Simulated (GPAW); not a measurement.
# 1T-ZnCl2 monolayer in an electric field, part 2 of 2

Aim: the dipole that a field along the normal induces in 1T-ZnCl2 monolayer.

GPAW 26.7.0; GPAW, PAW setups; layer in a repeated cell with vacuum, relaxation of atoms and in-plane cell (the session's first sound run).

So far. Step 4 (Field on): The dipole is now -0.0491 e Å, against -1.8e-5 in the run without a field. Step 5 (In a field): The dipole is now -0.0245 e Å, against -1.8e-5 in the run without a field.

## (8) Field on

Level of this step: GPAW, PAW setups; slab in vacuum (GPAW).

run.py reads:

```python
import json
import numpy as np
from ase import Atoms
from gpaw import GPAW, PW
from gpaw.external import ConstantElectricField

slab = Atoms(
    ['Cl', 'Zn', 'Cl'],
    positions=[
        [1.79814, 1.03815, 8.00000],
        [0.00000, -0.00000, 9.36785],
        [0.00000, 2.07631, 10.73570]],
    cell=[[3.59627, 0.0, 0.0], [-1.79814, 3.11446, 0.0], [0.0, 0.0, 18.7357]],
    pbc=[True, True, False])

slab.calc = GPAW(mode=PW(400), xc='PBE', kpts={'size': (12, 12, 1), 'gamma': True},
                 occupations={'name': 'fermi-dirac', 'width': 0.05}, nbands='160%',
                 convergence={'density': 1e-05}, maxiter=200,
                 poissonsolver={'dipolelayer': 'xy'},
                 external=ConstantElectricField(0.1, [0, 0, 1]),
                 symmetry={'tolerance': 1e-3}, txt='slab.txt')
result = {}
energy = slab.get_potential_energy()
fermi = slab.calc.get_fermi_level()
v = slab.calc.get_electrostatic_potential().mean((0, 1)) - fermi
n = slab.calc.get_pseudo_density().mean((0, 1))
L = slab.cell[2, 2]
z = np.arange(len(v)) * L / len(v)
low, high = slab.positions[:, 2].min(), slab.positions[:, 2].max()
below, above = np.interp([low - 5.8, high + 5.8], z, v)
slopes = [np.interp(x, z, np.gradient(v, z)) for x in (low - 5.8, high + 5.8)]
eps = np.array([[slab.calc.get_eigenvalues(k, s) for k in range(len(slab.calc.get_ibz_k_points()))]
                for s in range(slab.calc.get_number_of_spins())]) - fermi
top, bottom = eps[eps < 0].max(), eps[eps > 0].min()
dipole = slab.get_dipole_moment()[2]
print(f'energy {energy:.4f} eV, Fermi level {fermi:.4f} eV, dipole {dipole:.5f} e A')
print(f'potential 5.8 A off the faces, from the Fermi level: lower {below:.4f} eV, upper {above:.4f} eV')
print(f'slope of the potential there: lower {slopes[0]:.5f}, upper {slopes[1]:.5f} eV/A')
print(f'nearest levels on the mesh: {top:.4f} and {bottom:.4f} eV')
print('magnetic moment', round(slab.get_magnetic_moment(), 3))
result.update(energy=energy, fermi=fermi, dipole=dipole, below=below, above=above, slopes=slopes, edges=[top, bottom],
              z=z.tolist(), v=v.tolist(), n=n.tolist(), positions=slab.positions.tolist(),
              forces=slab.get_forces(apply_constraint=False).tolist(), moments=slab.get_magnetic_moments().tolist())
json.dump(result, open('result.json', 'w'))
```

Command:

```console
> OMP_NUM_THREADS=1 OPENBLAS_NUM_THREADS=1 python run.py
```

What it wrote:

```text
energy -7.9737 eV, Fermi level -2.5529 eV, dipole 0.02454 e A
potential 5.8 A off the faces, from the Fermi level: lower 5.5800 eV, upper 5.1834 eV
slope of the potential there: lower -0.00001, upper 0.00006 eV/A
nearest levels on the mesh: -2.4990 and 1.9816 eV
magnetic moment 0.0
```

Wall time 3 min (1 thread of Arm Neoverse N1, shared host); peak memory 0.34 GiB.

The dipole is now 0.0245 e Å, against -1.8e-5 in the run without a field.

## (9) In a field

run.py: that of step 8 with these lines changed.

```diff
@@ -19,3 +19,3 @@
                  poissonsolver={'dipolelayer': 'xy'},
-                 external=ConstantElectricField(0.1, [0, 0, 1]),
+                 external=ConstantElectricField(0.2, [0, 0, 1]),
                  symmetry={'tolerance': 1e-3}, txt='slab.txt')
```

What it wrote:

```text
energy -7.9773 eV, Fermi level -2.5327 eV, dipole 0.04908 e A
potential 5.8 A off the faces, from the Fermi level: lower 5.7586 eV, upper 4.9653 eV
slope of the potential there: lower 0.00001, upper 0.00009 eV/A
nearest levels on the mesh: -2.5169 and 1.9579 eV
magnetic moment 0.0
```

The job ended after 3.2 min (1 thread; peak memory 0.34 GiB).

Table of electrostatic potential energy of an electron (without an applied field's), less the Fermi level, planar mean by z:

```csv
z (Å),"electrostatic potential energy of an electron (without an applied field's), less the Fermi level, planar mean (eV)"
0.0,5.36
0.5,5.76
1.0,5.76
1.5,5.76
2.0,5.76
2.5,5.76
3.0,5.76
3.5,5.76
4.0,5.76
4.5,5.76
5.0,5.76
5.5,5.75
6.0,5.71
6.5,5.49
7.0,4.31
7.5,-1.65
8.0,-13.9
8.5,-4.95
9.0,-5.52
9.5,-7.88
10.0,-3.76
10.5,-10.9
11.0,-8.86
11.5,1.88
12.0,4.41
12.5,4.87
13.0,4.95
13.5,4.96
14.0,4.96
14.5,4.97
15.0,4.97
15.5,4.97
16.0,4.97
16.5,4.97
17.0,4.97
17.5,4.97
18.0,4.97
18.5,5.10
```

The dipole is now 0.0491 e Å, against -1.8e-5 in the run without a field.

## (10) Field on

run.py: that of step 9 with these lines changed.

```diff
@@ -19,3 +19,3 @@
                  poissonsolver={'dipolelayer': 'xy'},
-                 external=ConstantElectricField(0.2, [0, 0, 1]),
+                 external=ConstantElectricField(0.3, [0, 0, 1]),
                  symmetry={'tolerance': 1e-3}, txt='slab.txt')
```

What it wrote:

```text
energy -7.9835 eV, Fermi level -2.5050 eV, dipole 0.07364 e A
potential 5.8 A off the faces, from the Fermi level: lower 5.9299 eV, upper 4.7396 eV
slope of the potential there: lower 0.00004, upper 0.00011 eV/A
nearest levels on the mesh: -2.5410 and 1.9239 eV
magnetic moment 0.0
```

Elapsed: 3 min, on 1 thread; peak memory 0.34 GiB.

The dipole is now 0.0736 e Å, against -1.8e-5 in the run without a field.

## (11) The series

The members are put on one axis.

This step: induced dipole against applied field (GPAW 26.7.0).

Table of dipole along the normal by field:

```csv
field (V/Å),dipole along the normal (e·Å)
-0.200,-0.0491
-0.100,-0.0245
-0.050,-0.0123
0.000,-1.8e-5
0.050,0.0123
0.100,0.0245
0.200,0.0491
0.300,0.0736
```

## (12) What came out

```json
{"work function, both faces (Fermi level placed in the gap by the smearing)": "5.26 eV", "ionisation energy from the upper face (highest filled level on the mesh)": "7.88 eV", "electron affinity from the upper face (lowest empty Kohn-Sham level on the mesh)": "3.40 eV", "dipole along the normal": "-1.8e-5 e Å, near the numerical noise", "induced dipole per field": "0.245 e Å per V/Å", "out-of-plane polarisability per area, α/(ε0 A)": "3.97 Å"}
```

**Reading.** The field induces 0.245 e Å per V/Å, a polarisable thickness α/(ε0 A) of 3.97 Å beside 2.74 Å between the outermost nuclei. A perfect conductor would give the distance between its two image planes; a dielectric of thickness t gives t(1 - 1/ε). The levels nearest the Fermi level on the mesh lie 4.48 eV apart, so the slab is gapped there: the smearing puts the Fermi level inside the gap, and from either face the ionisation energy is the work function plus 2.6 eV. Both are Kohn-Sham levels on the mesh, and semilocal gaps are too small, so the affinity tends to come out too large and the ionisation energy too small. The induced dipole is linear in the field over this range. The starting lattice was a guess from atomic radii; the relaxation moved it by 17 %. The layer's cell and atoms come from the relaxation; spin-orbit coupling and temperature are left out.

[Logs are printed without paths, hosts, clocks, repeated set-up lines and the standing remarks that a program may print on its own settings, such as how far it seeks lower states.]

[Hosts, paths, dates, database ids (printed as entryN), source tags and the programs' standing remarks are cut or masked in the printed files.]
